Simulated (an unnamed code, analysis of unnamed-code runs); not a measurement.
# Migration in Li5AuO4 (C2/m): V_Li hop (2.7 Å), charge 0

Wanted: path and barrier of a jump of Li in Li5AuO4 (C2/m) at charge 0. The case: V_Li hop (2.7 Å), in a cell of 80 host atoms with 1 Li taken out.

Calculated with the unnamed code; plane-wave PAW DFT, PBEsol; nudged elastic band between two relaxed defect structures.

### Step 1. The structure

The cell holds 79 atoms: 39 Li, 8 Au and 32 O. Its edges and angles: a = 9.403 Å, b = 9.404 Å, c = 9.396 Å, α = 90.0°, β = 102.9°, γ = 90.0°. It derives from Li5AuO4 (space group C2/m). Nearest the centre at fractional (0.500, 0.141, 0.500): Li68 at 1.33 Å, O20 at 1.48 Å, O76 at 1.48 Å, Li47 at 2.43 Å, Li66 at 2.43 Å, Li65 at 2.46 Å, Li26 at 2.46 Å, O34 at 2.69 Å.

The cell's shortest repeat is 9.4 Å.

### Step 2. Relaxation of the start point, charge 0

The ends come first: from an unrelaxed start the top is counted from too high an energy, and the barrier comes out too low. Small random displacements break the symmetry of the ideal sites, so that the defect can distort if it gains by it. The cell holds an odd number of electrons, so the run is spin-polarised with the moment held at 1 μB.

Input file q0_M1.start/input.yaml:

```yaml
crystal:
  lattice:
    - [9.40268524, 0.0, -0.02548652]
    - [0.0, 9.40405317, 0.0]
    - [-2.07562506, 0.0, 9.16358709]
  atoms:
    - { symbol: Li, position: [0.0, 0.7924353, 0.25] }
    - { symbol: Li, position: [0.25, 0.2924353, 0.25] }
    - { symbol: Li, position: [0.0, 0.28254642, 0.0] }
    - { symbol: Li, position: [0.25, 0.78254642, 0.0] }
    - { symbol: Li, position: [0.0, 0.71745358, 0.0] }
    - { symbol: Li, position: [0.25, 0.21745358, 0.0] }
    - { symbol: Li, position: [0.0, 0.2075647, 0.25] }
    - { symbol: Li, position: [0.25, 0.7075647, 0.25] }
    - { symbol: Li, position: [0.0, 0.0, 0.0] }
    - { symbol: Li, position: [0.25, 0.5, 0.0] }
    - { symbol: Au, position: [0.0, 0.5, 0.25] }
    - { symbol: Au, position: [0.25, 0.0, 0.25] }
    - { symbol: O, position: [0.12789862, 0.85260183, 0.12509074] }
    - { symbol: O, position: [0.37789862, 0.35260183, 0.12509074] }
    - { symbol: O, position: [0.12210138, 0.35260183, 0.37490926] }
    - { symbol: O, position: [0.37210138, 0.85260183, 0.37490926] }
    - { symbol: O, position: [0.12789862, 0.14739817, 0.12509074] }
    - { symbol: O, position: [0.37789862, 0.64739817, 0.12509074] }
    - { symbol: O, position: [0.12210138, 0.64739817, 0.37490926] }
    - { symbol: O, position: [0.37210138, 0.14739817, 0.37490926] }
    - { symbol: Li, position: [0.0, 0.7924353, 0.75] }
    - { symbol: Li, position: [0.25, 0.2924353, 0.75] }
    - { symbol: Li, position: [0.0, 0.28254642, 0.5] }
    - { symbol: Li, position: [0.25, 0.78254642, 0.5] }
    - { symbol: Li, position: [0.0, 0.71745358, 0.5] }
    - { symbol: Li, position: [0.25, 0.21745358, 0.5] }
    - { symbol: Li, position: [0.0, 0.2075647, 0.75] }
    - { symbol: Li, position: [0.25, 0.7075647, 0.75] }
    - { symbol: Li, position: [0.0, 0.0, 0.5] }
    - { symbol: Li, position: [0.25, 0.5, 0.5] }
    - { symbol: Au, position: [0.0, 0.5, 0.75] }
    - { symbol: Au, position: [0.25, 0.0, 0.75] }
    - { symbol: O, position: [0.12789862, 0.85260183, 0.62509074] }
    - { symbol: O, position: [0.37789862, 0.35260183, 0.62509074] }
    - { symbol: O, position: [0.12210138, 0.35260183, 0.87490926] }
    - { symbol: O, position: [0.37210138, 0.85260183, 0.87490926] }
    - { symbol: O, position: [0.12789862, 0.14739817, 0.62509074] }
    - { symbol: O, position: [0.37789862, 0.64739817, 0.62509074] }
    - { symbol: O, position: [0.12210138, 0.64739817, 0.87490926] }
    - { symbol: O, position: [0.37210138, 0.14739817, 0.87490926] }
    - { symbol: Li, position: [0.5, 0.7924353, 0.25] }
    - { symbol: Li, position: [0.75, 0.2924353, 0.25] }
    - { symbol: Li, position: [0.5, 0.28254642, 0.0] }
    - { symbol: Li, position: [0.75, 0.78254642, 0.0] }
    - { symbol: Li, position: [0.5, 0.71745358, 0.0] }
    - { symbol: Li, position: [0.75, 0.21745358, 0.0] }
    - { symbol: Li, position: [0.5, 0.2075647, 0.25] }
    - { symbol: Li, position: [0.75, 0.7075647, 0.25] }
    - { symbol: Li, position: [0.5, 0.0, 0.0] }
    - { symbol: Li, position: [0.75, 0.5, 0.0] }
    - { symbol: Au, position: [0.5, 0.5, 0.25] }
    - { symbol: Au, position: [0.75, 0.0, 0.25] }
    - { symbol: O, position: [0.62789862, 0.85260183, 0.12509074] }
    - { symbol: O, position: [0.87789862, 0.35260183, 0.12509074] }
    - { symbol: O, position: [0.62210138, 0.35260183, 0.37490926] }
    - { symbol: O, position: [0.87210138, 0.85260183, 0.37490926] }
    - { symbol: O, position: [0.62789862, 0.14739817, 0.12509074] }
    - { symbol: O, position: [0.87789862, 0.64739817, 0.12509074] }
    - { symbol: O, position: [0.62210138, 0.64739817, 0.37490926] }
    - { symbol: O, position: [0.87210138, 0.14739817, 0.37490926] }
    - { symbol: Li, position: [0.5, 0.7924353, 0.75] }
    - { symbol: Li, position: [0.75, 0.2924353, 0.75] }
    - { symbol: Li, position: [0.75, 0.78254642, 0.5] }
    - { symbol: Li, position: [0.5, 0.71745358, 0.5] }
    - { symbol: Li, position: [0.75, 0.21745358, 0.5] }
    - { symbol: Li, position: [0.5, 0.2075647, 0.75] }
    - { symbol: Li, position: [0.75, 0.7075647, 0.75] }
    - { symbol: Li, position: [0.5, 0.0, 0.5] }
    - { symbol: Li, position: [0.75, 0.5, 0.5] }
    - { symbol: Au, position: [0.5, 0.5, 0.75] }
    - { symbol: Au, position: [0.75, 0.0, 0.75] }
    - { symbol: O, position: [0.62789862, 0.85260183, 0.62509074] }
    - { symbol: O, position: [0.87789862, 0.35260183, 0.62509074] }
    - { symbol: O, position: [0.62210138, 0.35260183, 0.87490926] }
    - { symbol: O, position: [0.87210138, 0.85260183, 0.87490926] }
    - { symbol: O, position: [0.62789862, 0.14739817, 0.62509074] }
    - { symbol: O, position: [0.87789862, 0.64739817, 0.62509074] }
    - { symbol: O, position: [0.62210138, 0.64739817, 0.87490926] }
    - { symbol: O, position: [0.87210138, 0.14739817, 0.87490926] }
basis:
  ecutwfc: 420
  xc_grid: 2
hamiltonian:
  xc: pbesol
kpoints:
  mp_grid: { grid: [1, 1, 1], shift: [0.25, 0.25, 0.25] }
magnetization:
  spin_polarized: true
  initial_magnetization: 1
  spin_locking: { lock_magnetization: hard }
scf:
  occupations: { method: fixed }
  max_iter: 100
output:
  forces: true
relax:
  f_tol: 0.02
  max_steps: 70
  random_displacement: { amplitude: 0.03, seed: 7001 }
```

Started as:

```bash
dft run input.yaml --threads 4 --pin off --max-ram 14131MiB --backend cpu --events-out ev --progress --plain --runs-dir out
```

Numbers of over 12 decimals in the logs are rounded to 6 here.

What it wrote:

```text
[... repeated set-up lines and file paths are left out, and long positions are rounded to six places ...]
The last accepted step is kept in <dir> (removed where the run ends without a failure and the disk answers)
Engine: dft, aarch64-unknown-linux-gnu
Pseudopotentials: kind: paw
Pseudopotential: Li, paw, valence charge 3, recommended cutoff 420 eV (normal), Li.paw
Pseudopotential: Au, paw, valence charge 19, recommended cutoff 420 eV (normal), Au.paw
Pseudopotential: O, paw, valence charge 6, recommended cutoff 420 eV (normal), O.paw
Functional definition: PBEsol
  exchange = pbesol_x
  correlation = pbesol_c
Crystal: 79 atoms, lattice volume = 809.778 Å³
Basis set: ecut = 420 eV, 15817 PW (Γ), exchange–correlation on 128×128×128 points (8 copies of the dense FFT grid, shifted against one another)
Bands: 310, of which v1, the nominal top of the filled ones, is band 231 counted from 1 (230 counted from 0)
Symmetry: 1 space group operations
k-points: 1
Non-local potential: Li, projectors of the file, l = 0: 3, l = 1: 2, l = 2: 1
Non-local potential: Au, projectors of the file, l = 0: 3, l = 1: 2, l = 2: 2, l = 3: 1
Non-local potential: O, projectors of the file, l = 0: 2, l = 1: 2, l = 2: 1
PAW form: soft (Blöchl's): semilocal exchange-correlation on the pseudo side does not see the compensation charge
PAW frozen core: Au, regenerated for the run's functional, and the local potential with it (the file was generated under x = pbe(κ = 0.804, μ = 0.219515), c = pbe(β = 0.066725))
PAW frozen core: O, regenerated for the run's functional, and the local potential with it (the file was generated under x = pbe(κ = 0.804, μ = 0.219515), c = pbe(β = 0.066725))
PAW one-centre angular grid: Li, 110 points (default); XC on 64 Gauss nodes
PAW one-centre angular grid: Au, 590 points (default); XC on 64 Gauss nodes
PAW one-centre angular grid: O, 110 points (default); XC on 64 Gauss nodes
Initial density: superposition of atomic densities (chi_scale 0.1, normalization cell, long waves kept (reshape's long-wave potential 0.13 eV rms))
Starting moments: Σ|m| = 1 μB on 79 of 79 sites
Initial wavefunctions: pseudopotential atomic-orbital guess
Functional: x = pbesol(κ = 0.804, μ = 0.123457), c = pbesol(β = 0.046)
SCF iter   1: F=—  HF=-129996.430503 eV  |F-HF|=—  |Δ(HF+E_count)|=         —  Δρ=5.29e-2 (↑4.84e-2 ↓5.29e-2)  dr2=1.42e2  dr2_m=4.40e-1  M=1.000 μB ∫|m|=1.041 μB  β_m=0.30  ethr=3.10e-3  ⟨swp⟩=4.0  Hψ=1806  notcnv=0  defer=150
preconditioner: auto → Resta (q_TF=auto, 2.484 Å⁻¹)  ε∞=3.9  [insulator: Δε(μ)=0.108 eV  Ē_g=13.627 eV  n_scr=218 (ndim 8)  ℏωp=23.3 eV  f_vac=0.000  ε∞_Penn≈3.9]
spin=Collinear: Resta preconditioning applied to the charge; magnetization (m = ρ↑ − ρ↓) channel mixes plain (no charge-response kernel on spin).
SCF iter   2: F=—  HF=-129971.519814 eV  |F-HF|=—  |Δ(HF+E_count)|=    2.49e1  Δρ=3.16e-2 (↑2.80e-2 ↓3.16e-2)  dr2=3.74e1  dr2_m=3.40e-1  M=1.000 μB ∫|m|=1.045 μB  β_m=0.40  ethr=3.10e-3  ⟨swp⟩=3.0  Hψ=1104  notcnv=0  defer=146
SCF iter   3: F=—  HF=-129963.306115 eV  |F-HF|=—  |Δ(HF+E_count)|=    8.21e0  Δρ=2.34e-2 (↑1.56e-2 ↓2.34e-2)  dr2=1.32e1  dr2_m=4.50e-1  M=1.000 μB ∫|m|=1.088 μB  β_m=0.43  ethr=3.10e-3  ⟨swp⟩=3.0  Hψ=974  notcnv=0  defer=142
SCF iter   4: F=—  HF=-129960.882842 eV  |F-HF|=—  |Δ(HF+E_count)|=    2.42e0  Δρ=1.47e-2 (↑8.52e-3 ↓1.47e-2)  dr2=4.91e0  dr2_m=2.24e-1  M=1.000 μB ∫|m|=1.099 μB  β_m=0.45  ethr=2.87e-3  ⟨swp⟩=2.0  Hψ=781  notcnv=0  defer=146
SCF iter   5: F=—  HF=-129960.305138 eV  |F-HF|=—  |Δ(HF+E_count)|=   5.78e-1  Δρ=1.12e-2 (↑5.15e-3 ↓1.12e-2)  dr2=2.51e0  dr2_m=1.11e-1  M=1.000 μB ∫|m|=1.096 μB  β_m=0.40  ethr=1.06e-3  ⟨swp⟩=2.0  Hψ=911  notcnv=0  defer=142
SCF iter   6: F=—  HF=-129959.987187 eV  |F-HF|=—  |Δ(HF+E_count)|=   3.18e-1  Δρ=5.84e-3 (↑2.38e-3 ↓5.84e-3)  dr2=6.81e-1  dr2_m=5.05e-2  M=1.000 μB ∫|m|=1.089 μB  β_m=0.48  ethr=5.45e-4  ⟨swp⟩=2.0  Hψ=746  notcnv=0  defer=151
SCF iter   7: F=—  HF=-129960.015461 eV  |F-HF|=—  |Δ(HF+E_count)|=   2.83e-2  Δρ=7.16e-3 (↑2.04e-3 ↓7.16e-3)  dr2=8.50e-1  dr2_m=7.36e-2  M=1.000 μB ∫|m|=1.104 μB  β_m=0.41  ethr=1.48e-4  ⟨swp⟩=2.0  Hψ=693  notcnv=0  defer=154
SCF iter   8: F=—  HF=-129959.976376 eV  |F-HF|=—  |Δ(HF+E_count)|=   3.91e-2  Δρ=4.28e-3 (↑1.16e-3 ↓4.28e-3)  dr2=2.72e-1  dr2_m=2.78e-2  M=1.000 μB ∫|m|=1.094 μB  β_m=0.43  ethr=1.48e-4  ⟨swp⟩=1.5  Hψ=686  notcnv=0  defer=153
SCF iter   9: F=—  HF=-129959.973884 eV  |F-HF|=—  |Δ(HF+E_count)|=   2.49e-3  Δρ=3.30e-3 (↑6.94e-4 ↓3.30e-3)  dr2=1.70e-1  dr2_m=1.92e-2  M=1.000 μB ∫|m|=1.096 μB  β_m=0.43  ethr=5.90e-5  ⟨swp⟩=2.0  Hψ=482  notcnv=0  defer=154
SCF iter  10: F=—  HF=-129959.973087 eV  |F-HF|=—  |Δ(HF+E_count)|=   7.97e-4  Δρ=1.34e-3 (↑4.21e-4 ↓1.34e-3)  dr2=3.07e-2  dr2_m=2.78e-3  M=1.000 μB ∫|m|=1.094 μB  β_m=0.46  ethr=3.69e-5  ⟨swp⟩=1.5  Hψ=479  notcnv=0  defer=151
SCF iter  11: F=—  HF=-129959.974460 eV  |F-HF|=—  |Δ(HF+E_count)|=   1.37e-3  Δρ=6.36e-4 (↑2.13e-4 ↓6.36e-4)  dr2=5.10e-3  dr2_m=6.44e-4  M=1.000 μB ∫|m|=1.094 μB  β_m=0.51  ethr=6.66e-6  ⟨swp⟩=2.0  Hψ=738  notcnv=0  defer=154
SCF iter  12: F=—  HF=-129959.976902 eV  |F-HF|=—  |Δ(HF+E_count)|=   2.44e-3  Δρ=4.20e-4 (↑1.09e-4 ↓4.20e-4)  dr2=2.62e-3  dr2_m=2.80e-4  M=1.000 μB ∫|m|=1.095 μB  β_m=0.47  ethr=1.11e-6  ⟨swp⟩=1.5  Hψ=595  notcnv=0  defer=142
SCF iter  13: F=—  HF=-129959.977115 eV  |F-HF|=—  |Δ(HF+E_count)|=   2.14e-4  Δρ=5.41e-4 (↑6.39e-5 ↓5.41e-4)  dr2=3.93e-3  dr2_m=4.96e-4  M=1.000 μB ∫|m|=1.095 μB  β_m=0.35  ethr=5.69e-7  ⟨swp⟩=2.0  Hψ=653  notcnv=0  defer=142
SCF iter  14: F=—  HF=-129959.977046 eV  |F-HF|=—  |Δ(HF+E_count)|=   6.95e-5  Δρ=2.50e-4 (↑4.27e-5 ↓2.50e-4)  dr2=8.98e-4  dr2_m=1.07e-4  M=1.000 μB ∫|m|=1.095 μB  β_m=0.46  ethr=5.69e-7  ⟨swp⟩=1.0  Hψ=478  notcnv=0  defer=142
SCF iter  15: F=—  HF=-129959.977052 eV  |F-HF|=—  |Δ(HF+E_count)|=   6.38e-6  Δρ=1.11e-4 (↑2.47e-5 ↓1.11e-4)  dr2=1.64e-4  dr2_m=2.01e-5  M=1.000 μB ∫|m|=1.095 μB  β_m=0.49  ethr=1.95e-7  ⟨swp⟩=1.0  Hψ=478  notcnv=0  defer=142
SCF iter  16: F=—  HF=-129959.977058 eV  |F-HF|=—  |Δ(HF+E_count)|=   6.15e-6  Δρ=4.36e-5 (↑9.69e-6 ↓4.36e-5)  dr2=2.57e-5  dr2_m=3.39e-6  M=1.000 μB ∫|m|=1.095 μB  β_m=0.47  ethr=3.56e-8  ⟨swp⟩=1.0  Hψ=478  notcnv=0  defer=142
SCF iter  17: F=—  HF=-129959.977059 eV  |F-HF|=—  |Δ(HF+E_count)|=   4.60e-7  Δρ=2.29e-5 (↑6.20e-6 ↓2.29e-5)  dr2=6.56e-6  dr2_m=9.03e-7  M=1.000 μB ∫|m|=1.095 μB  β_m=0.45  ethr=2.17e-9  ⟨swp⟩=3.0  Hψ=1103  notcnv=0
[...]
SCF iter   1: F=—  HF=-129960.719088 eV  |F-HF|=—  |Δ(HF+E_count)|=         —  Δρ=5.55e-4 (↑3.05e-4 ↓5.55e-4)  dr2=4.69e-3  dr2_m=3.87e-4  M=1.000 μB ∫|m|=1.086 μB  β_m=0.30  ethr=1.13e-5  ⟨swp⟩=4.0  Hψ=939  notcnv=0  defer=155
SCF iter   2: F=—  HF=-129960.719370 eV  |F-HF|=—  |Δ(HF+E_count)|=   2.82e-4  Δρ=1.14e-3 (↑2.25e-4 ↓1.14e-3)  dr2=2.07e-2  dr2_m=2.12e-3  M=1.000 μB ∫|m|=1.087 μB  β_m=0.30  ethr=1.02e-6  ⟨swp⟩=1.0  Hψ=636  notcnv=0  defer=142
SCF iter   3: F=—  HF=-129960.719060 eV  |F-HF|=—  |Δ(HF+E_count)|=   3.10e-4  Δρ=7.31e-4 (↑1.89e-4 ↓7.31e-4)  dr2=8.28e-3  dr2_m=8.99e-4  M=1.000 μB ∫|m|=1.086 μB  β_m=0.24  ethr=1.02e-6  ⟨swp⟩=2.0  Hψ=485  notcnv=0  defer=142
SCF iter   4: F=—  HF=-129960.718875 eV  |F-HF|=—  |Δ(HF+E_count)|=   1.85e-4  Δρ=2.98e-4 (↑1.37e-4 ↓2.98e-4)  dr2=1.32e-3  dr2_m=1.28e-4  M=1.000 μB ∫|m|=1.086 μB  β_m=0.25  ethr=1.02e-6  ⟨swp⟩=1.0  Hψ=478  notcnv=0  defer=142
SCF iter   5: F=—  HF=-129960.718845 eV  |F-HF|=—  |Δ(HF+E_count)|=   3.06e-5  Δρ=1.36e-4 (↑6.41e-5 ↓1.36e-4)  dr2=3.31e-4  dr2_m=2.50e-5  M=1.000 μB ∫|m|=1.086 μB  β_m=0.22  ethr=2.85e-7  ⟨swp⟩=1.0  Hψ=478  notcnv=0  defer=142
SCF iter   6: F=—  HF=-129960.718806 eV  |F-HF|=—  |Δ(HF+E_count)|=   3.88e-5  Δρ=4.71e-5 (↑2.77e-5 ↓4.71e-5)  dr2=3.82e-5  dr2_m=3.11e-6  M=1.000 μB ∫|m|=1.086 μB  β_m=0.23  ethr=7.18e-8  ⟨swp⟩=1.0  Hψ=478  notcnv=0  defer=142
SCF iter   7: F=—  HF=-129960.720658 eV  |F-HF|=—  |Δ(HF+E_count)|=   1.85e-3  Δρ=1.98e-5 (↑1.79e-5 ↓1.98e-5)  dr2=7.49e-6  dr2_m=3.50e-7  M=1.000 μB ∫|m|=1.086 μB  β_m=0.31  ethr=8.29e-9  ⟨swp⟩=1.0  Hψ=478  notcnv=0  defer=142
SCF iter   8: F=—  HF=-129960.720658 eV  |F-HF|=—  |Δ(HF+E_count)|=   2.84e-7  Δρ=1.24e-5 (↑9.80e-6 ↓1.24e-5)  dr2=2.89e-6  dr2_m=2.27e-7  M=1.000 μB ∫|m|=1.086 μB  β_m=0.39  ethr=1.62e-9  ⟨swp⟩=2.0  Hψ=840  notcnv=0  defer=142
SCF iter   9: F=—  HF=-129960.720658 eV  |F-HF|=—  |Δ(HF+E_count)|=   1.41e-7  Δρ=4.95e-6 (↑2.98e-6 ↓4.95e-6)  dr2=3.70e-7  dr2_m=3.26e-8  M=1.000 μB ∫|m|=1.086 μB  β_m=0.45  ethr=6.27e-10  ⟨swp⟩=2.0  Hψ=804  notcnv=0  defer=142
iter 10 did not close the SCF: its close was put off for a magnetic moment that had not settled (scf_convergence_deferred on its scf_iter line)
SCF iter  10: F=-129960.720658 eV  HF=-129960.720658 eV  |F-HF|=3.28e-8  |Δ(HF+E_count)|=   9.04e-8  Δρ=1.98e-6 (↑1.72e-6 ↓1.98e-6)  dr2=6.97e-8  dr2_m=3.76e-9  M=1.000 μB ∫|m|=1.086 μB  β_m=0.61  ethr=2.17e-11  ⟨swp⟩=2.0  Hψ=1468  notcnv=0
iter 11 did not close the SCF: its close was put off for a magnetic moment that had not settled (scf_convergence_deferred on its scf_iter line)
SCF iter  11: F=-129960.720658 eV  HF=-129960.720658 eV  |F-HF|=4.20e-8  |Δ(HF+E_count)|=   5.09e-8  Δρ=1.67e-6 (↑1.05e-6 ↓1.67e-6)  dr2=5.95e-8  dr2_m=2.14e-9  M=1.000 μB ∫|m|=1.086 μB  β_m=0.51  ethr=1.51e-11  ⟨swp⟩=1.0  Hψ=1468  notcnv=0
iter 12 did not close the SCF: its close was put off for a magnetic moment that had not settled (scf_convergence_deferred on its scf_iter line)
SCF iter  12: F=-129960.720658 eV  HF=-129960.720658 eV  |F-HF|=5.62e-9  |Δ(HF+E_count)|=  9.02e-10  Δρ=8.01e-7 (↑2.75e-7 ↓8.01e-7)  dr2=1.08e-8  dr2_m=1.00e-9  M=1.000 μB ∫|m|=1.086 μB  β_m=0.49  ethr=1.29e-11  ⟨swp⟩=1.0  Hψ=1366  notcnv=0
iter 13 did not close the SCF: its close was put off for a magnetic moment that had not settled (scf_convergence_deferred on its scf_iter line)
SCF iter  13: F=-129960.720658 eV  HF=-129960.720658 eV  |F-HF|=3.64e-8  |Δ(HF+E_count)|=   2.24e-9  Δρ=1.61e-6 (↑2.56e-7 ↓1.61e-6)  dr2=4.26e-8  dr2_m=4.45e-9  M=1.000 μB ∫|m|=1.086 μB  β_m=0.36  ethr=2.34e-12  ⟨swp⟩=1.0  Hψ=1256  notcnv=0  recentre
SCF iter  14: F=-129960.720658 eV  HF=-129960.720658 eV  |F-HF|=1.64e-9  |Δ(HF+E_count)|=   1.05e-9  Δρ=4.95e-7 (↑1.86e-7 ↓4.95e-7)  dr2=3.86e-9  dr2_m=4.02e-10  M=1.000 μB ∫|m|=1.086 μB  ethr=2.34e-12  ⟨swp⟩=1.0  Hψ=1107  notcnv=0
SCF 5 converged in 14 iterations: F = -129960.720658 eV  dr2 = 3.86e-9
relax step   5: F+E_penalty+E_count = -129960.72065799 eV  Δ(F+E_penalty+E_count) = -8.709e-4 eV  max|allowed force component| = 9.872e-3 eV/Å  Δτ_max = 0.0091 Å  (14 SCF iters, accepted)
SCF converged after 14 iterations
Stability checked in part: among states of this total moment the steps that led to this state did not find it unstable. No probe was made; neither looks for a lower state of another moment (fixed_total_moment; see scf.lower_state_search)
Magnetization: 1.0000 μB (231.0000 up, 230.0000 down)
Absolute magnetization: 1.0836 μB (∫|ρ↑−ρ↓|, with the PAW one-centre terms)
Spin contamination: 0.0004 ħ² per cell (⟨S²⟩ above its minimum at these occupations)
Per-site moments (μB) at R_I (Å): [(-3.561934182760047e-5, 0.794773), (0.000196845, 0.800083), (-8.449911037128537e-5, 0.785396), [... 76 left out ...]
Free energy (F): -129960.720658 eV
Harris-Foulkes:  -129960.720658 eV  (|F-HF|=1.64e-9)
Internal energy: -129960.720658 eV  (E = F + TS)
E sigma→0 (E₀):  -129960.720658 eV
Fermi energy:    5.237480 (↑ 5.191473, ↓ 5.237480) eV
--- Per-component energies (eV) ---
  E_band       = -7045.253964
  E_kinetic    = 11307.156026
  E_local      = -41263.492122  (includes V_loc(G=0)·N_el)
  E_nonlocal   = 869.141408
  E_hartree    = 16137.132103
  E_xc         = -4581.975172
  E_vxc        = -5757.633749  (∫ρ·V_xc dr)
  E_paw        = -82145.079307  (= ΣΔE_a)
  E_vpaw       = -4474.781925  (= ΣTr[D̂ρ^β])
  E_aug_tail   = 0.091875  (compensation charges beyond the density's cutoff)
  E_ewald      = -30287.300515
  E_core_change = 3.605046  (= ΣΔE_core)
  E_smearing   = -0.000000  (= −TS)
  E_closure    = 0.000000  (closes the sum)
  Σ components = -129960.720658   (vs F -129960.720658, Δ=0.00e0)
--- Forces (eV/Å), atoms counted from 1 ---
  atom   1  Li     0.00335427    -0.00073498    -0.00108694
  atom   2  Li     0.00554026     0.00399008     0.00013225
  [... 13 atoms left out ...]
  atom  16  O     -0.00397573     0.00987230    -0.00105465
  [... 3 atoms left out ...]
  atom  20  O      0.00259282     0.00268179     0.00676129
  [... 5 atoms left out ...]
  atom  26  Li     0.00131542     0.00211586    -0.00030096
  [... 7 atoms left out ...]
  atom  34  O     -0.00853315    -0.00408160     0.00014755
  [... 12 atoms left out ...]
  atom  47  Li    -0.00520406     0.00064791    -0.00013243
  [... 7 atoms left out ...]
  atom  55  O     -0.00006526    -0.00301858    -0.00047551
  [... 9 atoms left out ...]
  atom  65  Li    -0.00110704     0.00034859     0.00023143
  atom  66  Li     0.00352401     0.00057494     0.00033186
  [... 1 atom left out ...]
  atom  68  Li     0.00245885     0.00296665     0.00018490
  [... 7 atoms left out ...]
  atom  76  O     -0.00711154     0.00577487    -0.00568224
  [... 3 atoms left out ...]
  max |Σ_I F_I| component: 1.81e-5 eV/Å
--- Relaxed structure (5 steps of the walk, 5 accepted, 0 SCFs on fresh bases) ---
  F+E_penalty+E_count = -129960.72065799 eV   max|allowed force component| = 9.872e-3 eV/Å
  atoms:
    - { symbol: Li, position: [-0.000723, 0.791008, 0.249578] }
    - { symbol: Li, position: [0.253842, 0.291205, 0.252709] }
    [... 13 atoms left out ...]
    - { symbol: O, position: [0.370821, 0.850105, 0.374327] }
    [... 3 atoms left out ...]
    - { symbol: O, position: [0.369789, 0.141939, 0.370720] }
    [... 5 atoms left out ...]
    - { symbol: Li, position: [0.266520, 0.224565, 0.503825] }
    [... 7 atoms left out ...]
    - { symbol: O, position: [0.364570, 0.361692, 0.638984] }
    [... 12 atoms left out ...]
    - { symbol: Li, position: [0.503937, 0.214779, 0.263539] }
    [... 7 atoms left out ...]
    - { symbol: O, position: [0.634722, 0.361949, 0.361275] }
    [... 9 atoms left out ...]
    - { symbol: Li, position: [0.733182, 0.224644, 0.496761] }
    - { symbol: Li, position: [0.495504, 0.214616, 0.736777] }
    [... 1 atom left out ...]
    - { symbol: Li, position: [0.499978, 0.007802, 0.500335] }
    [... 7 atoms left out ...]
    - { symbol: O, position: [0.629867, 0.141722, 0.629789] }
    [... 3 atoms left out ...]
```

The job ended after 3.1 min (4 threads of Arm Neoverse V1, shared host; peak memory 2.4 GiB).

(Continued in part 2 of 5.)

[Logs are printed without paths, hosts, clocks, repeated set-up lines and the standing remarks that a program may print on its own settings, such as how far it seeks lower states.]

[Hosts, paths, dates, database ids (printed as entryN), source tags and the programs' standing remarks are cut or masked in the printed files.]
